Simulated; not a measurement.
# Effective band structure of Mg3MnBr8 (Mg on 75 % of the Mn sites, one arrangement), part 2 of 3

Wanted: the spectral function A(k,E) of Mg3MnBr8 (Mg on 75 % of the Mn sites, one arrangement) along the parent's path.

DFT, PBEsol, plane-wave PAW, default files, scalar-relativistic.

So far: The starting structure; Relaxation.

The structure was built from a prototype and need not be the compound's stable phase.

## (3) Unfolding onto the small cell

The supercell folds the bands of 4 small cells together. Projecting each state on the small cell's wave vectors undoes that and gives the initial-state part of what angle-resolved photoemission maps, without matrix elements.

input.yaml reads:

```yaml
crystal:
  lattice:
    - [-3.81125, 0.0, 6.25125]
    - [-3.81125, 0.0, -6.25125]
    - [3.81125, -6.6012786403, 0.0]
  atoms:
    - { symbol: Br, position: [0.548129451, 0.7877195205, 0.3339652521] }
    - { symbol: Br, position: [0.5467376265, 0.7865892008, 0.8333268273] }
    - { symbol: Br, position: [0.0462457317, 0.2858358011, 0.3339652521] }
    - { symbol: Br, position: [0.0461963694, 0.2858951596, 0.832091529] }
    - { symbol: Br, position: [0.4532623735, 0.2134107992, 0.1666731727] }
    - { symbol: Br, position: [0.451870549, 0.2122804795, 0.6660347479] }
    - { symbol: Br, position: [0.9538036306, 0.7141048404, 0.167908471] }
    - { symbol: Br, position: [0.9537542683, 0.7141641989, 0.6660347479] }
    - { symbol: Mg, position: [0.5, 0.5, 0.5] }
    - { symbol: Mg, position: [0.5, 0.5, 0.0] }
    - { symbol: Mn, position: [0.0, 0.0, 0.5], spin: 4.0 }
    - { symbol: Mg, position: [0.0, 0.0, 0.0] }
magnetization:
  spin_polarized: true
kpoints:
  mp_grid: { grid: [4, 4, 4] }
scf:
  occupations: { method: fermi_dirac, width: 0.02 }
  n_extra_bands: 17
hamiltonian:
  xc: pbesol
  pseudopotentials: { kind: paw }
output:
  forces: true
  stress: true
  efg: { contact_densities: true }
  dos:
    projected: true
    de: 0.05
    e_range: [-30, 12]
    method: { smearing: { sigma: 0.1, scheme: gaussian } }
  eigenstates:
    kpoints:
      - [0.0, 0.0, 0.0]
      - [-0.05, -0.05, 0.0]
      - [-0.1, -0.1, 0.0]
      - [-0.15, -0.15, 0.0]
      - [-0.2, -0.2, 0.0]
      - [-0.25, -0.25, 0.0]
      # [... 36 more points ...]
      - [0.13888917, 0.13888917, 0.444445]
      - [0.166667, 0.166667, 0.333334]
    e_range: [-9.0, 7.0]
    unfold: { supercell_matrix: [[-1, 0, 1], [-1, 0, -1], [0, -2, 0]] }
  write_density: true
  write_potential: true
  elf: true
  volumetric_format: npy
```

The run is started by

```bash
$ dft run input.yaml --threads 8 --pin off --max-ram 12288MiB --backend cpu --events-out ev --progress --plain --runs-dir out
```

Numbers of over 12 decimals in the logs are rounded to 6 here.

The log of the run:

```text
[...]
Crystal: 12 atoms, lattice volume = 314.552 Å³
Basis set: ecut = 420 eV, 6159 PW (Γ), exchange–correlation on 100×100×108 points (8 copies of the dense FFT grid, shifted against one another)
Bands: 68, of which v1, the nominal top of the filled ones, is band 51 counted from 1 (50 counted from 0)
Symmetry: 4 space group operations
[...]
k-points: 24 of 64
[...]
Starting moments: Σ|m| = 4 μB on 1 of 12 sites
[...]
SCF iter   1: F=—  HF=-31517.261456 eV  |F-HF|=—  |Δ(HF+E_count)|=         —  Δρ=5.53e-2 (↑4.97e-2 ↓5.53e-2)  dr2=5.32e1  dr2_m=8.13e-2  M=3.956 μB ∫|m|=3.960 μB  β_m=0.30  ethr=3.10e-3  ⟨swp⟩=9.8  Hψ=16601  notcnv=0  defer=92
[...]
SCF iter  11: F=-31512.327960 eV  HF=-31512.327960 eV  |F-HF|=2.99e-8  |Δ(HF+E_count)|=   2.61e-8  Δρ=2.15e-6 (↑2.15e-6 ↓1.37e-6)  dr2=3.29e-8  dr2_m=7.53e-10  M=5.000 μB ∫|m|=5.015 μB  ethr=2.91e-11  ⟨swp⟩=19.1  Hψ=29344  notcnv=0
SCF 1 converged in 11 iterations: F = -31512.327960 eV  dr2 = 3.29e-8
[...]
NSCF: frozen V_eff on 44 k-points
SCF converged after 11 iterations
Magnetization: 5.0000 μB (53.0000 up, 48.0000 down)
Absolute magnetization: 5.0138 μB (∫|ρ↑−ρ↓|, with the PAW one-centre terms)
[...]
Per-site moments (μB) at R_I (Å): [(0.037677, 1.095156), (0.00264616, 1.098351), (0.037677, 1.095156), (0.038353, 1.095350), (0.00264616, 1.098351), (0.037677, 1.095156), (0.038353, 1.095350), (0.037677, 1.095156), (0.00305611, 1.098351), (0.00319828, 1.098373), (4.361750, 1.095156), (0.00319828, 1.098373)]
Free energy (F): -31512.327960 eV
[...]
Internal energy: -31512.327960 eV  (E = F + TS)
E sigma→0 (E₀):  -31512.327960 eV
Fermi energy:    5.238872 eV
[...]
--- Forces (eV/Å), atoms counted from 1 ---
  atom   1  Br     0.00557427     0.00344064     0.01093574
  atom   2  Br     0.00000000    -0.00023105     0.01295768
  atom   3  Br    -0.00557427     0.00344064     0.01093574
  atom   4  Br     0.00000000    -0.00673791     0.00999907
  atom   5  Br     0.00000000     0.00023105    -0.01295768
  atom   6  Br    -0.00557427    -0.00344064    -0.01093574
  atom   7  Br     0.00000000     0.00673791    -0.00999907
  atom   8  Br     0.00557427    -0.00344064    -0.01093574
  atom   9  Mg     0.00000000     0.00000000     0.00000000
  atom  10  Mg     0.00000000     0.00000000     0.00000000
  atom  11  Mn     0.00000000     0.00000000     0.00000000
  atom  12  Mg     0.00000000     0.00000000     0.00000000
  max |Σ_I F_I| component: 1.73e-18 eV/Å
--- Stress (GPa, compression-positive) ---
        0.162813       0.000000       0.000000
        0.000000       0.163519      -0.000166
        0.000000      -0.000166       0.495369
  P = ⅓ Tr σ = 0.2739 GPa (2.739 kbar)
--- PAW observables at the nuclei: V_zz in 10²¹ V/m², potentials from the cell's mean, atoms counted from 1 ---
  atom   1  Br V_zz =    -3.695897   η = 0.7126   by run symmetry: allowed
            electrostatic potential = -4906.232866 V   contact ρ = 292712.909206 e/Å³   contact ρ_s (e/Å³): all electrons +0.781057, valence +0.732245
  atom   2  Br V_zz =    -3.228373   η = 0.0003   by run symmetry: allowed
[...]
atom   3  Br V_zz =    -3.695897   η = 0.7126   by run symmetry: allowed
[...]
atom   4  Br V_zz =    -3.651350   η = 0.7212   by run symmetry: allowed
[...]
atom   5  Br V_zz =    -3.228373   η = 0.0003   by run symmetry: allowed
[...]
atom   6  Br V_zz =    -3.695897   η = 0.7126   by run symmetry: allowed
[...]
atom   7  Br V_zz =    -3.651350   η = 0.7212   by run symmetry: allowed
[...]
atom   8  Br V_zz =    -3.695897   η = 0.7126   by run symmetry: allowed
[...]
atom   9  Mg V_zz =    +0.107729   η = 0.2281   by run symmetry: allowed
[...]
atom  10  Mg V_zz =    +0.107775   η = 0.2345   by run symmetry: allowed
[...]
atom  11  Mn V_zz =    +0.295988   η = 0.0337   by run symmetry: allowed
[...]
atom  12  Mg V_zz =    +0.107775   η = 0.2345   by run symmetry: allowed
[...]
--- Band table (eV; the first three rows and the last of 48) ---
  k-point 0 ↑: bands = [... 47 lower, 2.8150, 2.8695, 2.8696, 3.0227, 4.1498, 4.2266, 7.2625, 8.1730, ... 13 higher]
  k-point 1 ↑: bands = [... 47 lower, 2.7503, 2.7807, 2.8020, 2.9756, 4.0586, 4.2515, 7.9554, 8.6177, ... 13 higher]
  k-point 2 ↑: bands = [... 47 lower, 2.7079, 2.7445, 2.7790, 2.8487, 3.9996, 4.2756, 8.9413, 8.9665, ... 13 higher]
  k-point 23 ↓: bands = [... 47 lower, 2.5683, 6.2320, 6.4199, 6.4434, 6.8854, 7.2296, 9.0042, 9.1103, ... 13 higher]
```

It took 21 s on 8 threads of AMD EPYC 7B13 (Zen 3), shared host; peak memory 1.7 GiB.

Numbers from this step:

- pressure: 0.2739 GPa
- gap on the k-mesh: 1.933 eV
- zero of energy: valence-band maximum
- share of occupied states in no projected shell: 0.0105 of the occupied states in the window

A(k,E), total, spin up over k along the path and E. Zero: valence-band maximum.

Ten even steps from '0' (0.0 eV⁻¹) to '9' (4.3 eV⁻¹), each cell a mean:
```
120100000436650110133311222200
002121003100223100000012233234
002212341000022100000231000223
021221200001231210012321232121
201122222221001122353012212200
021000000000000200200000010000
210000000000000022000000000000
000000000000000000000000000000
000000000000000000000000000000
000000000000000000000000000000
110001110000000111111000011000
011100000110001100000000000001
975322111101123699665211111111
465543333323456654657886544455
223345654444423322344335677410
112434445454454111112222112444
000233333555431000122342100146
222223223333222222200003444433
000000000000000000000000011000
000000000000000000000000000000
000000000000000000000000000000
000000000000000000000000000000
```
Columns: k along the path (Å⁻¹) from 0 to 4.60 (not evenly spaced); rows upwards: E (eV) from -7.74 to 7.38.

A(k,E), total, spin dn over k along the path and E. Zero: valence-band maximum.

Ten even steps from '0' (0.0 eV⁻¹) to '9' (4.1 eV⁻¹), each cell a mean:
```
022200000524651200012212333200
001122224000124100000111232245
002222331000022100000332101232
121221111112221221233221233211
102112221110001111232001222100
020000000000000211100000000000
421111111111111133111111111111
122221112222222211111222211222
000000000000000000000000000000
000000000000000000000000000000
000000000000000000000000000000
000000000000000000000000000000
975310000000013598553100000000
565455443112354666868987665555
124434566766534411234235666410
001333223444453000000220000243
000243333344431000133334211148
222112333222112232100002455431
000000000000000000000000000000
000000000000000000000000000000
000000000000000000000000000000
000000000000000000000000000000
```
Columns: k along the path (Å⁻¹) from 0 to 4.60 (not evenly spaced); rows upwards: E (eV) from -7.74 to 7.38.

Peaks of A(k,E) at the labelled points: for each region the eleven nearest the zero at most, each over 6 % of that point's highest, and the highest may be left out; weight and spread sum the levels within three half widths or 0.3 eV, so near peaks share levels. Peaks of the spectral function, the first 40 of 65 rows:

```csv
point,weight on,E (eV),A (1/eV),weight near the peak,rms spread of levels (eV)
Γ,total,-4.86,5.434,1.998,0.089
Γ,total,-3.44,2.138,0.517,0.005
Γ,total,-2.4,3.595,0.96,0.055
Γ,total,-1.88,8.018,2.406,0.058
Γ,total,-1.38,18.09,6.81,0.088
Γ,total,-0.1,2.032,0.581,0.038
Γ,total,1.96,2.754,0.742,0.027
Γ,total,2.98,6.477,2.47,0.083
Γ,total,3.12,5.077,2.47,0.083
Γ,total,4.56,5.596,2.024,0.056
Γ,total,4.62,5.595,2.024,0.056
M,total,-4.94,5.311,1.988,0.087
M,total,-4.1,7.034,2.018,0.034
M,total,-3.44,2.505,0.491,0.006
M,total,-3.02,7.837,1.996,0.025
M,total,-2.64,8.356,3.381,0.112
M,total,-1.9,4.809,2.144,0.123
M,total,-1.44,2.553,0.749,0.064
M,total,-0.04,1.635,0.473,0.036
M,total,1.96,2.732,0.759,0.029
M,total,2.96,1.751,0.493,0.033
M,total,4.2,3.864,1.73,0.116
K,total,-3.86,8.504,3.914,0.11
K,total,-3.7,9.061,3.857,0.104
K,total,-3.08,9.108,2.643,0.041
K,total,-2.52,7.446,3.316,0.102
K,total,-2.38,7.6,3.509,0.116
K,total,-1.64,1.531,0.57,0.093
K,total,-1.56,1.51,0.56,0.085
K,total,-0.42,1.116,0.421,0.074
K,total,-0.28,1.065,0.421,0.074
K,total,2.1,2.735,0.72,0.021
K,total,2.76,1.563,0.48,0.042
A,total,-4.14,4.462,1.941,0.098
A,total,-3.96,4.557,1.941,0.098
A,total,-3.44,2.311,0.512,0.006
A,total,-2.62,8.272,2.822,0.096
A,total,-1.78,7.813,4.656,0.179
A,total,-1.48,17.71,5.93,0.116
A,total,-0.06,2.1,0.6,0.036
```

Edge weights, by row:

```csv
state (among the solved points),E (eV),k1,k2,k3,weight
valence top,-0.014,0,0,0.5,0.291
valence top,-0.014,0.5,0,0,0.248
valence top,-0.014,0.5,0.5,0,0.248
valence top,-0.014,0,0.5,0.5,0.213
conduction bottom,1.933,0.5,0,0,0.285
conduction bottom,1.933,0.5,0.5,0,0.285
conduction bottom,1.933,0,0,0.5,0.233
conduction bottom,1.933,0,0.5,0.5,0.196
```

The DOS has structure finer than the step of the table below, so its rows give means over 1 eV, whole bins alone (the curve runs from -16.9 to 7.09 eV). Peaks (eV: height): total -14.4: 39.8, -4.4: 14.6, -1.9: 24.9, 2.1: 11.5; Br 4p -4.2: 12.5, -1.9: 22.8; Mn 3d -3.4: 2.61, -1.5: 4.40, 2.1: 10.5, 2.9: 4.56; Mg 3s -14.9: 1.03, -4.5: 1.82, 5.0: 3.58; Mg 3p* 6.6: 7.84.

* holds the states left over by the projection beside any projected weight of its own, shared among the starred shells. The DOS by E, zero at the valence-band maximum; means over each step; 7 of 8 lines; values in states/eV/cell:

```csv
E (eV),total,Br 4p,Mn 3d,Mg 3s,Mg 3p*,Br 4s,Mn 4s
-16,0,0,0,8.1e-6,0,0,2.7e-6
-15,7.71,0.0580,0.0133,0.555,1.6e-4,6.89,0.178
-14,8.29,0.0332,0.0432,0.0561,1.2e-4,8.13,0.0184
-13,0,0,0,0,0,0,0
-12,0,0,0,0,0,0,0
-11,0,0,0,0,0,0,0
-10,0,0,0,0,0,0,0
-9,0,0,0,0,0,0,0
-8,0,0,0,0,0,0,0
-7,0,0,0,0,0,0,0
-6,0,0,0,0,0,0,0
-5,4.48,3.46,0.109,0.586,0.0214,0.104,0.195
-4,11.3,9.59,0.667,0.473,0.137,0.226,0.156
-3,13.3,11.7,1.16,0.0825,0.190,0.0514,0.0204
-2,19.5,17.2,2.01,0.0431,0.167,0.0370,0.00783
-1,2.56,1.95,0.576,0.00347,0.0157,0.00381,3.5e-4
0,1.88,1.01,0.837,7.5e-4,0.0122,0.0145,7.8e-4
1,0,0,0,0,0,0,0
2,3.01,0.108,2.75,0.0328,0.0879,0.00416,7.4e-4
3,2.03,0.297,1.61,0.0206,0.0477,0.0308,0.00666
4,2.35,0.430,0.0141,0.985,0.404,0.139,0.242
5,7.44,1.08,0.0285,2.24,2.48,0.250,0.528
6,7.33,0.269,0.0254,0.207,4.83,0.0468,0.332
```

Simulated valence spectra by photon energy, shown to 13 eV, since a deeper line would dwarf them at some energies; the 100 % can be that line's tail at the edge; this run's widths, added to any smearing of the DOS itself: Gaussian 0.35 eV, Lorentzian 0.05 eV. The intensity by binding energy, zero at the valence-band maximum; values in % of the maximum within 13 eV:

```csv
binding energy (eV),21.2 eV,40.8 eV,100 eV,1486.7 eV,5414.7 eV
-1.0,0.193,0.304,0.321,0.197,0.194
-0.5,0.425,0.918,1.05,0.427,0.401
0.0,8.78,27.5,33.3,8.68,7.53
0.5,5.78,19.1,23.2,5.75,4.97
1.0,3.61,5.09,5.17,3.59,3.49
1.5,60.0,89.8,93.0,59.6,57.3
2.0,98.7,92.1,77.1,98.7,98.7
2.5,78.8,73.8,61.9,78.9,79.0
3.0,62.7,54.8,44.0,63.0,63.5
3.5,39.8,56.5,57.6,40.0,39.1
4.0,52.0,43.1,33.4,53.7,55.6
4.5,51.8,37.7,26.2,56.3,60.4
5.0,13.3,10.1,7.27,14.3,15.1
5.5,0.722,0.604,0.473,0.774,0.819
6.0,0.312,0.279,0.231,0.338,0.363
6.5,0.196,0.182,0.155,0.217,0.238
7.0,0.138,0.131,0.116,0.159,0.179
7.5,0.104,0.101,0.0916,0.125,0.147
8.0,0.0815,0.0811,0.0760,0.105,0.129
8.5,0.0659,0.0672,0.0656,0.0922,0.120
9.0,0.0545,0.0572,0.0587,0.0850,0.118
9.5,0.0459,0.0500,0.0546,0.0823,0.121
10.0,0.0393,0.0447,0.0528,0.0837,0.131
10.5,0.0340,0.0413,0.0536,0.0899,0.150
11.0,0.0297,0.0395,0.0576,0.102,0.181
11.5,-,0.0397,0.0663,0.125,0.232
12.0,-,0.0429,0.0833,0.166,0.321
12.5,-,0.0518,0.118,0.246,0.491
```

Maxima picked by a test of local sharpness, so broad peaks and shoulders can be missing; peaks within 0.45 eV of a curve's cut are left out. Valence peaks, by row:

```csv
photon energy (eV),binding energy (eV),height (% of the maximum within 13 eV),main shell,its share (%)
21.2,4.239,59.71,Br 4p,98.26
21.2,1.939,100,Br 4p,96.81
21.2,0.1892,11.71,Br 4p,77.27
40.8,14.44,23.58,Br 4s,85.91
40.8,4.139,45.42,Br 4p,70.58
40.8,3.439,59.08,Mn 3d,63.19
40.8,1.639,100,Mn 3d,58.97
40.8,0.1892,37.92,Mn 3d,86.55
100,14.44,76.87,Br 4s,94.8
100,4.089,33.83,Mn 3d,50.83
100,3.439,60.23,Mn 3d,82.11
100,1.589,100,Mn 3d,81.71
100,0.1892,46.03,Mn 3d,94.48
1487,14.44,174,Br 4s,99.23
1487,4.289,63.4,Br 4p,92.06
1487,1.939,100,Br 4p,96.79
1487,0.1892,11.59,Br 4p,78.05
5415,14.44,363.5,Br 4s,99.64
5415,4.289,67.49,Br 4p,88.29
5415,1.939,100,Br 4p,98.82
5415,0.1892,10,Br 4p,92.35
```

The intensity has structure finer than the step of the table below, so its rows give means over 1 eV, whole bins alone (the curve runs from -16.9 to 1.39 eV). Peaks (eV: height): Br K-beta valence -2.5: 100.0; Br K-beta valence, E along x -2.6: 99.9; Br K-beta valence, E along y -2.6: 99.9; Br K-beta valence, E along z -2.3: 101; Br L3-N1 -14.5: 99.9.

Shapes are the site's partial DOS without matrix elements, which overweights lines from ligand s bands. Intensity against emission energy less the core level's binding energy, zero at the valence-band maximum; means over each step; values in % of the unpolarised maximum:

```csv
emission energy less the core level's binding energy (eV),Br K-beta valence,"Br K-beta valence, E along x","Br K-beta valence, E along y","Br K-beta valence, E along z",Br L3-N1,"Mg L2,3",Mn L-alpha
-16,1.50,1.46,1.46,1.59,17.8,0.557,0.155
-15,1.85,1.77,1.77,2.01,69.4,39.6,1.21
-14,2.14,2.07,2.07,2.28,67.2,7.26,1.70
-13,2.42,2.40,2.40,2.48,16.3,0.00326,0.229
-12,2.91,2.91,2.91,2.91,5.75,0.00127,0.187
-11,3.65,3.67,3.67,3.61,2.92,8.8e-4,0.213
-10,4.76,4.80,4.80,4.68,1.78,8.1e-4,0.266
-9,6.52,6.60,6.60,6.37,1.21,9.4e-4,0.353
-8,9.51,9.65,9.65,9.23,0.905,0.00136,0.504
-7,15.2,15.5,15.5,14.6,0.758,0.00259,0.799
-6,27.4,28.0,28.0,26.1,0.833,0.0795,1.63
-5,51.5,52.7,52.7,49.2,1.74,44.5,9.01
-4,78.3,79.9,79.9,75.1,2.12,37.5,37.4
-3,95.8,96.7,96.7,93.8,1.14,6.34,60.1
-2,93.1,91.2,91.2,96.9,0.732,3.36,87.4
-1,61.3,58.7,58.7,66.4,0.442,0.359,45.5
0,32.9,31.7,31.7,35.4,0.337,0.0529,35.0
```

Window up to 7.1 eV. Shell moments, by row:

```csv
element,shell,occupied states an atom,centre of occupied part (eV),rms width of occupied part (eV),centre up to the window's top (eV),rms width up to the window's top (eV)
Br,4s,1.932,-14.22,1.791,-13.66,3.679
Br,4p,5.624,-2.85,1.208,-2.479,2.021
Mg,3s,0.5998,-7.887,5.009,0.5313,6.648
Mg,3p*,0.181,-2.906,1.012,5.651,1.988
Mn,4s,0.5761,-7.925,4.987,0.7779,6.794
Mn,4p*,0.1932,-3.027,1.498,5.622,2.074
Mn,3d,5.417,-2.266,1.731,-0.1524,2.694
```

The broadened DOS, unweighted empty DOS by E, zero at the valence-band maximum; read off at these points:

```csv
E (eV),"broadened DOS, unweighted empty DOS (states/eV/cell)"
-0.96,0
-0.56,0
-0.26,0
0.04,0
0.14,0
0.44,0
0.84,0
1.14,0.00234
1.54,0.440
1.84,3.29
2.04,5.09
2.24,3.95
2.54,2.04
2.84,3.25
2.94,3.11
3.24,1.08
3.64,0.671
3.94,1.68
4.34,4.80
4.64,7.31
4.94,7.80
5.04,7.69
5.34,6.73
5.74,6.94
6.04,7.35
6.44,8.73
```

Spin density in the ac plane of the conventional cell at fractional y = 0.000, with atoms of Br and Mg and Mn within 0.2 Å of it.

Values in e/Å³, 13 rows by 16 columns, each cell a mean:
```
0.0 0.0 0.0 0.0 0.0 0.0 0.0 0.0 0.0 0.0 0.0 0.0 0.0 0.0 0.0 0.0
0.0 0.0 0.0 0.0 0.0 0.0 0.0 0.0 0.0 0.0 0.0 0.0 0.0 0.0 0.0 0.0
0.0 0.0 0.0 0.0 0.0 0.0 0.0 0.0 0.0 0.0 0.0 0.0 0.0 0.0 0.0 0.0
0.0 0.0 0.0 0.0 0.0 0.0 0.0 0.0 0.0 0.0 0.0 0.0 0.0 0.0 0.0 0.0
0.1 0.2 0.0 0.0 0.0 0.0 0.0 0.0 0.0 0.0 0.0 0.0 0.0 0.0 0.0 0.0
2.4 0.5 0.0 0.0 0.0 0.0 0.0 0.0 0.0 0.0 0.0 0.0 0.0 0.0 0.0 0.4
4.0 0.2 0.0 0.0 0.0 0.0 0.0 0.0 0.0 0.0 0.0 0.0 0.0 0.0 0.1 3.3
0.3 0.0 0.0 0.0 0.0 0.0 0.0 0.0 0.0 0.0 0.0 0.0 0.0 0.0 0.3 1.4
0.0 0.0 0.0 0.0 0.0 0.0 0.0 0.0 0.0 0.0 0.0 0.0 0.0 0.0 0.1 0.1
0.0 0.0 0.0 0.0 0.0 0.0 0.0 0.0 0.0 0.0 0.0 0.0 0.0 0.0 0.0 0.0
0.0 0.0 0.0 0.0 0.0 0.0 0.0 0.0 0.0 0.0 0.0 0.0 0.0 0.0 0.0 0.0
0.0 0.0 0.0 0.0 0.0 0.0 0.0 0.0 0.0 0.0 0.0 0.0 0.0 0.0 0.0 0.0
0.0 0.0 0.0 0.0 0.0 0.0 0.0 0.0 0.0 0.0 0.0 0.0 0.0 0.0 0.0 0.0
```
Columns run along a (12.5 Å), rows up along c (9.1 Å), edges of the conventional cell, whose origin can differ from the input's. Atoms in or near the plane, at fractional coordinates: Br at (0.55, 0.83), Br at (0.05, 0.83), Br at (0.45, 0.17), Br at (0.95, 0.17), Mg at (0.50, 0.50), Mn at (0.00, 0.50).

Electrostatic potential energy in the ac plane of the conventional cell at fractional y = 0.000, with atoms of Br and Mg and Mn within 0.2 Å of it. With pseudopotentials it is smooth inside the atoms' cores, unlike the true potential.

Values in eV, 13 rows by 16 columns, each cell a mean:
```
  4 -19  -5   7   8   7   9  10   4 -20  -6   7   8   8   9  10
-42 -62  -5   8   9   9  10   5 -43 -62  -5   8   9   9  10   5
-67 -31   6   9   9  10   9 -18 -67 -30   6   9   9  10   9 -18
-21   3   7   9  10  10   7 -16 -20   3   7   8  10  10   7 -16
 -2  -4   5   9  10  10   8   4   0  -1   5   9  10  10   8   4
-39 -17   6   9  10  10   7  -5 -41 -11   6   9  10  10   8  -8
-43  -2   9  10  10   9   2 -46 -50   0   8  10  10   9   0 -41
 -7   7   9  10   9   7  -4 -29  -4   7   9  10  10   7  -9 -33
  1   6  10  10   9   6   2   1   1   6  10  10   9   6   1   0
-32   5  10  10   9   7   3 -28 -31   5  10  10   9   8   3 -28
-25   8  10   9   9   7 -28 -68 -25   8  10   9   9   7 -28 -68
  5  10   9   9   8   0 -53 -41   5  10   9   9   8   0 -53 -40
  9   8   6   7   7   1  -9   5   9   8   6   7   7   2  -9   5
```
Columns run along a (12.5 Å; values clipped at the 3rd and 97th percentile), rows up along c (9.1 Å), edges of the conventional cell, whose origin can differ from the input's. Atoms in or near the plane, at fractional coordinates: Br at (0.55, 0.83), Br at (0.05, 0.83), Br at (0.45, 0.17), Br at (0.95, 0.17), Mg at (0.50, 0.50), Mn at (0.00, 0.50).

(Part 2 of 3 ends here.)

[Logs are printed without paths, hosts, clocks, repeated set-up lines and the standing remarks that a program may print on its own settings, such as how far it seeks lower states.]

[Hosts, paths, dates, database ids (printed as entryN), source tags and the programs' standing remarks are cut or masked in the printed files.]

[Maps of the electrostatic potential energy from the program leave out the sawtooth potential of an applied field or a dipole correction, so their vacuum need not be flat; work functions include it.]
